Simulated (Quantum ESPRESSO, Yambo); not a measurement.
WSeS (2H monolayer (Janus)), treated twice.

The cell holds 3 atoms: 1 W, 1 S and 1 Se. Its edges and angles: a = 3.253 Å, b = 3.253 Å, c = 16.000 Å, α = 90.0°, β = 90.0°, γ = 120.0°. Vacuum lies along c.

```xyz
3
Lattice="3.2527 0.0000 0.0000 -1.6264 2.8169 0.0000 0.0000 0.0000 16.0000" Properties=species:S:1:pos:R:3
W     0.0000    1.8780    8.0590
S     1.6264    0.9390    9.5959
Se    1.6264    0.9390    6.3451
```

The structure was relaxed with PBE. The runs that relaxed it are not among those shown. Spin-orbit coupling is left out unless a run names it.

The first (Yambo, G0W0 on PBE, norm-conserving files, 9×9×1 mesh, 154 bands, screening to 142.9 eV, Godby-Needs plasmon pole) moved the gap on the mesh from 1.70 eV to 2.66 eV.

Q: What gap does the second give (Yambo, one-shot Hartree-Fock on PBE, norm-conserving files, 9×9×1 mesh, 154 bands, static)?

6.24 eV, that is +3.57 eV from the first. Without screening, exchange opens the gap far too much.

The many-body steps are scalar-relativistic: spin-orbit coupling is not in them.

Wall times in the study that this comes from, which may hold more runs than are used here (WSeS, 3 atoms, cutoff 104 Ry), all on 8 MPI ranks of Arm Neoverse V2, shared host:

| program | run | level | k-mesh | bands | wall time |
| --- | --- | --- | --- | --- | --- |
| Quantum ESPRESSO's pw.x | SCF | PBE | 12×12×1 | – | 24 s |
| Quantum ESPRESSO's pw.x | states at fixed density | PBE | 9×9×1 | 306 | 1.9 min |

Each time is that of one step. Some steps read the files of earlier runs, which need not all be listed here.

[Paths, hosts, dates, memory and timing lines, banners, echoed tables and standing remarks are left out of the program output.]

[Logs are printed without paths, hosts, clocks, repeated set-up lines and the standing remarks that a program may print on its own settings, such as how far it seeks lower states.]

[Runs of the session that timed out or met a known fault of the program may be left out.]

[Hosts, paths, dates, database ids (printed as entryN), source tags and the programs' standing remarks are cut or masked in the printed files.]

[This study's Quantum ESPRESSO runs used version 7.5.]
